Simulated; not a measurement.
# Stretching the linear Ta chain

Wanted: energy, moment and open channels of the linear Ta chain from 12 % compression to 30 % stretch.

Method: DFT PBE, plane waves, PAW; relaxation of a chain's period, in the first sound run; inputs show where later runs differ.

Most raw output is cut from this account.

## Step 1: Starting point

The cell holds 1 atom: 1 Ta. Cell: a = 7.500 Å, b = 7.500 Å, c = 3.162 Å, α = 90.0°, β = 90.0°, γ = 90.0°. Vacuum lies along a and b. The structure's axis is c.

## Step 2: The relaxed wire

Band widths follow the bond lengths, so the chain is relaxed first. The atoms and the third cell vector are free; the box across stays fixed as vacuum. Moments are seeded so that a magnetic state can form if it lies lower. A Fermi-Dirac smearing is set since the result may be a metal. The pressure printed is a third of the stress's trace over the whole box, vacuum included; only the stress along the axis is relaxed.

The input, input.yaml:

```yaml
crystal:
  lattice:
    - [7.5, 0.0, 0.0]
    - [0.0, 7.5, 0.0]
    - [0.0, 0.0, 3.162]
  atoms:
    - { symbol: Ta, position: [0.5, 0.5, 0.0], spin: 2.0 }
magnetization:
  spin_polarized: true
kpoints:
  mp_grid: { grid: [1, 1, 26] }
scf:
  occupations: { method: fermi_dirac, width: 0.05 }
hamiltonian:
  xc: pbe
relax:
  cell: { fix: [a, b, alpha, beta, gamma] }
  max_steps: 60
```

On the command line:

```bash
$ dft run input.yaml --threads 4 --pin off --max-ram 8192MiB --backend cpu --events-out ev --progress --plain --runs-dir out
```

Wall time 10 s (4 threads of Arm Neoverse V2, shared host); peak memory 0.43 GiB; 35 s of CPU time.

Relaxation path:

| step | energy less that of the first step (eV) | largest force component (eV/Å) | pressure (GPa) | volume (Å³) |
| --- | --- | --- | --- | --- |
| 1 | 0.0000 | 0.0000 | -1.39 | 177.86 |
| 2 | -0.1797 | 0.0000 | -1.09 | 169.19 |
| 3 | -0.4423 | 0.0000 | -2.12 | 160.52 |
| 4 | -0.7920 | 0.0000 | -2.21 | 151.85 |
| 5 | -1.0675 | 0.0000 | -1.42 | 143.18 |
| 6 | -1.1445 | 0.0000 | 0.25 | 134.51 |
| 7 | -1.1523 | 0.0000 | -0.18 | 136.33 |
| 8* | -1.1519 | 0.0000 | -0.18 | 136.33 |

Relaxation steps marked * repeat the geometry before them on a plane-wave basis chosen anew for their cell, so energy and pressure can jump there.

| cell as run | before | after | change |
| --- | --- | --- | --- |
| c (Å) | 3.162 | 2.424 | -23.4 % |

Final coordinates:

```xyz
1
Lattice="7.5000 0.0000 0.0000 0.0000 7.5000 0.0000 0.0000 0.0000 2.4236" Properties=species:S:1:pos:R:3
Ta    3.7500    3.7500    0.0000
```

This step gave:

* energy at zero smearing: -9927.1282 eV
* total moment: 1.141 μB
* absolute moment: 1.141 μB
* cell length along the wire: 2.424 Å

Site moment by atom:

| atom | site moment (μB) |
| --- | --- |
| Ta1 | 0.487 |

The cell's length comes to 2.424 Å with an absolute moment of 1.14 μB a cell. That is -23 % against the start, more than a small adjustment.

The cell shrank by 23.4 % in its periodic edges.

## Step 3: At a set period, period over the relaxed period 0.88, k-mesh 1×1×38

This step: DFT PBE, plane waves, PAW; channels and complex bands of a perfect chain.

The period is set to 0.88 times the relaxed one: shorter bonds widen the bands.

The cell differs from the one that the last finished run ended in (c 2.424 → 2.133 Å).

input.yaml, the sections that differ from step 2:

```yaml
crystal:
  lattice:
    - [7.5, 0.0, 0.0]
    - [0.0, 7.5, 0.0]
    - [0.0, 0.0, 2.1327913933]
  atoms:
    - { symbol: Ta, position: [0.5, 0.5, 0.0], spin: 0.49 }
kpoints:
  mp_grid: { grid: [1, 1, 38] }
output:
  transmission:
    e_range: [-2, 2]
    de: 0.035
    kmesh: [1, 1]
    reduced_basis: true
    leads: [[0, 0]]
  stress: true
# magnetization, scf, hamiltonian: as in step 2
# relax: removed
```

It took 26 s on 4 threads; peak memory 0.47 GiB.

Numbers from this step:

```
energy at zero smearing                                   : -9926.4194 eV
channels at the energy nearest the Fermi level, spin up   : 6
channels at the energy nearest the Fermi level, spin down : 6
conductance of the lead as this run defines it            : 6.000 G₀
band gap                                                  : 0 eV
```

The open channels of the lead by energy, zero at the Fermi level:

| energy (eV) | spin up | spin down |
| --- | --- | --- |
| -2.000 | 4 | 4 |
| -1.790 | 4 | 4 |
| -1.615 | 4 | 4 |
| -1.405 | 4 | 4 |
| -1.195 | 4 | 4 |
| -0.985 | 4 | 4 |
| -0.810 | 4 | 4 |
| -0.600 | 4 | 4 |
| -0.390 | 6 | 6 |
| -0.215 | 6 | 6 |
| -0.005 | 6 | 6 |
| 0.205 | 6 | 6 |
| 0.415 | 6 | 6 |
| 0.590 | 6 | 6 |
| 0.800 | 6 | 6 |
| 1.010 | 6 | 6 |
| 1.185 | 6 | 6 |
| 1.395 | 6 | 6 |
| 1.605 | 6 | 6 |
| 1.815 | 4 | 4 |

At the computed energy nearest the Fermi level there are 6 spin-up and 6 spin-down channels, and the thermal average gives 6.00 G₀.

## Step 4: The chain at a fixed length, period over the relaxed period 0.92, k-mesh 1×1×36

The period is set to 0.92 times the relaxed one: shorter bonds widen the bands.

The cell differs from the one that the last finished run ended in (c 2.133 → 2.230 Å).

Changes to input.yaml since step 3:

```diff
@@ -4,3 +4,3 @@
     - [0.0, 7.5, 0.0]
-    - [0.0, 0.0, 2.1327913933]
+    - [0.0, 0.0, 2.2297364566]
   atoms:
@@ -10,3 +10,3 @@
 kpoints:
-  mp_grid: { grid: [1, 1, 38] }
+  mp_grid: { grid: [1, 1, 36] }
 scf:
```

Elapsed: 24 s, on 4 threads; peak memory 0.46 GiB; 73 s of CPU time.

At the computed energy nearest the Fermi level there are 6 spin-up and 6 spin-down channels, and the thermal average gives 6.00 G₀.

## Step 5: At a set period, period over the relaxed period 0.96, k-mesh 1×1×35

The period is set to 0.96 times the relaxed one: shorter bonds widen the bands.

The cell differs from the one that the last finished run ended in (c 2.230 → 2.327 Å).

Changes to input.yaml since step 4:

```diff
@@ -4,3 +4,3 @@
     - [0.0, 7.5, 0.0]
-    - [0.0, 0.0, 2.2297364566]
+    - [0.0, 0.0, 2.32668152]
   atoms:
@@ -10,3 +10,3 @@
 kpoints:
-  mp_grid: { grid: [1, 1, 36] }
+  mp_grid: { grid: [1, 1, 35] }
 scf:
```

The job ended after 23 s (4 threads; peak memory 0.45 GiB; 73 s of CPU time).

At the computed energy nearest the Fermi level there are 6 spin-up and 6 spin-down channels, and the thermal average gives 6.00 G₀.

## Step 6: At a set period, period over the relaxed period 1, k-mesh 1×1×34

The period is set to 1.0 times the relaxed one, as the point of reference.

Changes to input.yaml since step 5:

```diff
@@ -4,3 +4,3 @@
     - [0.0, 7.5, 0.0]
-    - [0.0, 0.0, 2.32668152]
+    - [0.0, 0.0, 2.4236265833]
   atoms:
@@ -10,3 +10,3 @@
 kpoints:
-  mp_grid: { grid: [1, 1, 35] }
+  mp_grid: { grid: [1, 1, 34] }
 scf:
```

Wall time 22 s (4 threads); peak memory 0.45 GiB.

Table of open channels of the lead by energy, zero at the Fermi level:

| energy (eV) | spin up | spin down |
| --- | --- | --- |
| -2.000 | 3 | 3 |
| -1.790 | 4 | 3 |
| -1.615 | 4 | 3 |
| -1.405 | 4 | 4 |
| -1.195 | 4 | 4 |
| -0.985 | 4 | 4 |
| -0.810 | 4 | 4 |
| -0.600 | 5 | 4 |
| -0.390 | 6 | 4 |
| -0.215 | 6 | 4 |
| -0.005 | 6 | 4 |
| 0.205 | 6 | 6 |
| 0.415 | 6 | 6 |
| 0.590 | 6 | 6 |
| 0.800 | 6 | 6 |
| 1.010 | 6 | 6 |
| 1.185 | 6 | 6 |
| 1.395 | 4 | 6 |
| 1.605 | 4 | 6 |
| 1.815 | 1 | 6 |

At the computed energy nearest the Fermi level there are 6 spin-up and 4 spin-down channels, and the thermal average gives 5.17 G₀.

Between step 3 and this run (period over the relaxed period 1 and k-mesh 1×1×34) the value for the conductance of the lead as this run defines it moves from 6.00 G₀ to 5.17 G₀ (-14 %).

## Step 7: At a set period, period over the relaxed period 1.04, k-mesh 1×1×32

The period is set to 1.04 times the relaxed one: longer bonds narrow the bands.

The cell differs from the one that the last finished run ended in (c 2.424 → 2.521 Å).

Changes to input.yaml since step 6:

```diff
@@ -4,3 +4,3 @@
     - [0.0, 7.5, 0.0]
-    - [0.0, 0.0, 2.4236265833]
+    - [0.0, 0.0, 2.5205716466]
   atoms:
@@ -10,3 +10,3 @@
 kpoints:
-  mp_grid: { grid: [1, 1, 34] }
+  mp_grid: { grid: [1, 1, 32] }
 scf:
```

Wall time 29 s (4 threads); peak memory 0.51 GiB; 94 s of CPU time.

At the computed energy nearest the Fermi level there are 6 spin-up and 4 spin-down channels, and the thermal average gives 5.00 G₀. The change of length costs 0.056 eV a cell and leaves an absolute moment of 1.14 μB a cell.

Between step 3 and this run (period over the relaxed period 1.04 and k-mesh 1×1×32) the value for the conductance of the lead as this run defines it moves from 6.00 G₀ to 5.00 G₀ (-17 %).

## Step 8: At a set period, period over the relaxed period 1.08, k-mesh 1×1×31

The period is set to 1.08 times the relaxed one: longer bonds narrow the bands.

The cell differs from the one that the last finished run ended in (c 2.521 → 2.618 Å).

Changes to input.yaml since step 7:

```diff
@@ -4,3 +4,3 @@
     - [0.0, 7.5, 0.0]
-    - [0.0, 0.0, 2.5205716466]
+    - [0.0, 0.0, 2.61751671]
   atoms:
@@ -10,3 +10,3 @@
 kpoints:
-  mp_grid: { grid: [1, 1, 32] }
+  mp_grid: { grid: [1, 1, 31] }
 scf:
```

The job ended after 30 s (4 threads; peak memory 0.5 GiB).

At the computed energy nearest the Fermi level there are 6 spin-up and 4 spin-down channels, and the thermal average gives 5.00 G₀. The change of length costs 0.200 eV a cell and leaves an absolute moment of 1.20 μB a cell.

Between step 3 and this run (period over the relaxed period 1.08 and k-mesh 1×1×31) the value for the conductance of the lead as this run defines it moves from 6.00 G₀ to 5.00 G₀ (-17 %).

## Step 9: The chain at a fixed length, period over the relaxed period 1.13, k-mesh 1×1×30

The period is set to 1.13 times the relaxed one: longer bonds narrow the bands.

The cell differs from the one that the last finished run ended in (c 2.618 → 2.739 Å).

Changes to input.yaml since step 8:

```diff
@@ -4,3 +4,3 @@
     - [0.0, 7.5, 0.0]
-    - [0.0, 0.0, 2.61751671]
+    - [0.0, 0.0, 2.7386980391]
   atoms:
@@ -10,3 +10,3 @@
 kpoints:
-  mp_grid: { grid: [1, 1, 31] }
+  mp_grid: { grid: [1, 1, 30] }
 scf:
```

Elapsed: 29 s, on 4 threads; peak memory 0.49 GiB; 89 s of CPU time.

Open channels of the lead against energy, zero at the Fermi level:

| energy (eV) | spin up | spin down |
| --- | --- | --- |
| -2.000 | 1 | 1 |
| -1.790 | 1 | 1 |
| -1.615 | 1 | 1 |
| -1.405 | 3 | 1 |
| -1.195 | 4 | 1 |
| -0.985 | 4 | 3 |
| -0.810 | 4 | 3 |
| -0.600 | 4 | 3 |
| -0.390 | 6 | 4 |
| -0.215 | 6 | 4 |
| -0.005 | 6 | 4 |
| 0.205 | 6 | 4 |
| 0.415 | 6 | 4 |
| 0.590 | 5 | 6 |
| 0.800 | 5 | 6 |
| 1.010 | 3 | 6 |
| 1.185 | 3 | 6 |
| 1.395 | 3 | 6 |
| 1.605 | 1 | 6 |
| 1.815 | 1 | 5 |

At the computed energy nearest the Fermi level there are 6 spin-up and 4 spin-down channels, and the thermal average gives 5.00 G₀. The change of length costs 0.452 eV a cell and leaves an absolute moment of 1.40 μB a cell.

## Step 10: At a set period, period over the relaxed period 1.2, k-mesh 1×1×28

The period is set to 1.2 times the relaxed one: longer bonds narrow the bands.

The cell differs from the one that the last finished run ended in (c 2.739 → 2.908 Å).

Changes to input.yaml since step 9:

```diff
@@ -4,3 +4,3 @@
     - [0.0, 7.5, 0.0]
-    - [0.0, 0.0, 2.7386980391]
+    - [0.0, 0.0, 2.9083519]
   atoms:
@@ -10,3 +10,3 @@
 kpoints:
-  mp_grid: { grid: [1, 1, 30] }
+  mp_grid: { grid: [1, 1, 28] }
 scf:
```

The job ended after 20 s (4 threads; peak memory 0.42 GiB).

At the computed energy nearest the Fermi level there are 5 spin-up and 3 spin-down channels, and the thermal average gives 4.02 G₀. The change of length costs 0.820 eV a cell and leaves an absolute moment of 2.39 μB a cell.

For the conductance of the lead as this run defines it, step 3 gave 6.00 G₀; this run, with period over the relaxed period 1.2 and k-mesh 1×1×28, gives 4.02 G₀ (-33 %).

## Step 11: At a set period, period over the relaxed period 1.3, k-mesh 1×1×26

The period is set to 1.3 times the relaxed one: longer bonds narrow the bands.

The cell differs from the one that the last finished run ended in (c 2.908 → 3.151 Å).

Changes to input.yaml since step 10:

```diff
@@ -4,3 +4,3 @@
     - [0.0, 7.5, 0.0]
-    - [0.0, 0.0, 2.9083519]
+    - [0.0, 0.0, 3.1507145583]
   atoms:
@@ -10,3 +10,3 @@
 kpoints:
-  mp_grid: { grid: [1, 1, 28] }
+  mp_grid: { grid: [1, 1, 26] }
 scf:
```

Wall time 19 s (4 threads); peak memory 0.42 GiB; 59 s of CPU time.

Open channels of the lead against energy, zero at the Fermi level:

| energy (eV) | spin up | spin down |
| --- | --- | --- |
| -2.000 | 1 | 1 |
| -1.790 | 1 | 1 |
| -1.615 | 1 | 1 |
| -1.405 | 1 | 1 |
| -1.195 | 4 | 1 |
| -0.985 | 4 | 1 |
| -0.810 | 4 | 1 |
| -0.600 | 4 | 1 |
| -0.390 | 5 | 1 |
| -0.215 | 5 | 1 |
| -0.005 | 5 | 1 |
| 0.205 | 3 | 1 |
| 0.415 | 3 | 3 |
| 0.590 | 3 | 4 |
| 0.800 | 3 | 4 |
| 1.010 | 3 | 4 |
| 1.185 | 3 | 4 |
| 1.395 | 0 | 4 |
| 1.605 | 2 | 4 |
| 1.815 | 2 | 5 |

At the computed energy nearest the Fermi level there are 5 spin-up and 1 spin-down channels, and the thermal average gives 3.00 G₀. The change of length costs 1.142 eV a cell and leaves an absolute moment of 3.69 μB a cell.

## Step 12: Side by side

Times are for 4 threads of Arm Neoverse V2, shared host. Results by setting:

| no. | period over the relaxed period | conductance of the lead as this run defines it (G₀) | absolute moment (μB) | energy at zero smearing less the lowest (eV) | time | memory (GiB) |
| --- | --- | --- | --- | --- | --- | --- |
| 1 | 0.88 | 6.000 | 0 | 0.7085 | 26 s | 0.47 |
| 2 | 0.92 | 6.000 | 0 | 0.2571 | 24 s | 0.46 |
| 3 | 0.96 | 6.000 | 0 | 0.04477 | 23 s | 0.45 |
| 4 | 1 | 5.175 | 0.9123 | 0 | 22 s | 0.45 |
| 5 | 1.04 | 5.000 | 1.136 | 0.05643 | 29 s | 0.51 |
| 6 | 1.08 | 5.000 | 1.198 | 0.1998 | 30 s | 0.5 |
| 7 | 1.13 | 5.000 | 1.403 | 0.4516 | 29 s | 0.49 |
| 8 | 1.2 | 4.015 | 2.390 | 0.8201 | 20 s | 0.42 |
| 9 | 1.3 | 2.995 | 3.693 | 1.142 | 19 s | 0.42 |

## Step 13: A repeat with changed settings: accuracy = "high"

This step: DFT PBE, plane waves, PAW; channels and complex bands of a perfect chain; changed: accuracy = "high".

The atoms of the run at the relaxed period are kept and the input is varied, to see whether the result depends on it.

input.yaml, the sections that differ from step 11:

```yaml
crystal:
  lattice:
    - [7.5, 0.0, 0.0]
    - [0.0, 7.5, 0.0]
    - [0.0, 0.0, 2.4236265833]
  atoms:
    - { symbol: Ta, position: [0.5, 0.5, 0.0], spin: 0.49 }
kpoints:
  mp_grid: { grid: [1, 1, 34] }
accuracy: high
# magnetization, scf, hamiltonian, output: as in step 11
```

The job ended after 24 s (4 threads; peak memory 0.44 GiB).

This step gave:

| Item | Value |
| --- | --- |
| energy at zero smearing | -9927.1278 eV |
| total moment | 0.9112 μB |
| absolute moment | 0.9123 μB |
| channels at the energy nearest the Fermi level, spin up | 6 |
| channels at the energy nearest the Fermi level, spin down | 4 |
| conductance of the lead as this run defines it | 5.175 G₀ |

Table of open channels of the lead by energy, zero at the Fermi level:

| energy (eV) | spin up | spin down |
| --- | --- | --- |
| -2.000 | 3 | 3 |
| -1.895 | 4 | 3 |
| -1.790 | 4 | 3 |
| -1.685 | 4 | 3 |
| -1.615 | 4 | 3 |
| -1.510 | 4 | 3 |
| -1.405 | 4 | 4 |
| -1.300 | 4 | 4 |
| -1.195 | 4 | 4 |
| -1.090 | 4 | 4 |
| -0.985 | 4 | 4 |
| -0.915 | 4 | 4 |
| -0.810 | 4 | 4 |
| -0.705 | 4 | 4 |
| -0.600 | 5 | 4 |
| -0.495 | 6 | 4 |
| -0.390 | 6 | 4 |
| -0.285 | 6 | 4 |
| -0.215 | 6 | 4 |
| -0.110 | 6 | 4 |
| -0.005 | 6 | 4 |
| 0.100 | 6 | 5 |
| 0.205 | 6 | 6 |
| 0.310 | 6 | 6 |
| 0.415 | 6 | 6 |
| 0.485 | 6 | 6 |
| 0.590 | 6 | 6 |
| 0.695 | 6 | 6 |
| 0.800 | 6 | 6 |
| 0.905 | 6 | 6 |
| 1.010 | 6 | 6 |
| 1.115 | 6 | 6 |
| 1.185 | 6 | 6 |
| 1.290 | 6 | 6 |
| 1.395 | 4 | 6 |
| 1.500 | 4 | 6 |
| 1.605 | 4 | 6 |
| 1.710 | 1 | 6 |
| 1.815 | 1 | 6 |
| 1.885 | 1 | 4 |

Site moment by atom:

| atom | site moment (μB) |
| --- | --- |
| Ta1 | 0.392 |

It took 24 s against 22 s for the run it varies, and the conductance is 5.17 G₀ against 5.17 G₀.

The total moment, absolute moment, channels at the energy nearest the Fermi level, spin up and channels at the energy nearest the Fermi level, spin down stay within 0.2 % plus 0.001 of the run it varies.

Against step 6 (now other accuracy preset), the conductance of the lead as this run defines it stays at 5.17 G₀ and the free energy stays within 0.05 meV an atom.

## Step 14: What came out

```
relaxed cell length              : 2.424 Å
conductance at period × 0.88     : 6.00 G₀
conductance at period × 1.0      : 5.17 G₀
conductance at period × 1.13     : 5.00 G₀
conductance at period × 1.3      : 3.00 G₀
absolute moment at period × 0.88 : 0 μB
absolute moment at period × 1.0  : 0.912 μB
absolute moment at period × 1.3  : 3.69 μB
```

In words: In these runs no moment survives at the shortest period, and one is present from a factor of 1.0 on: longer bonds narrow the bands, which favours exchange splitting. The conductance goes from 6.00 G₀ at the shortest period to 3.00 G₀ at the longest, while the magnetic state changes too. The relaxation ended on 1.14 μB and the later run at its final period on 0.91 μB; the two differ in mesh and start, so the moment is sensitive to these here. Transport is coherent and elastic here: the atoms are frozen, so scattering by vibrations plays no part. Spin-orbit coupling is left out, which matters for the bands of heavy atoms. No search over magnetic orders was made; another may lie lower. For the perfect chain only parallel moments were started; its antiparallel and spiral orders were not tested. Conductances of a perfect chain off the multiples of half a G0 come from band edges within the thermal window; the square box also splits pairs of bands that an isolated chain keeps degenerate, which moves such edges. The lead's cell of one atom keeps the chain straight and evenly spaced; a zigzag or dimerised form may lie lower.

[Logs are printed without paths, hosts, clocks, repeated set-up lines and the standing remarks that a program may print on its own settings, such as how far it seeks lower states.]

[Hosts, paths, dates, database ids (printed as entryN), source tags and the programs' standing remarks are cut or masked in the printed files.]
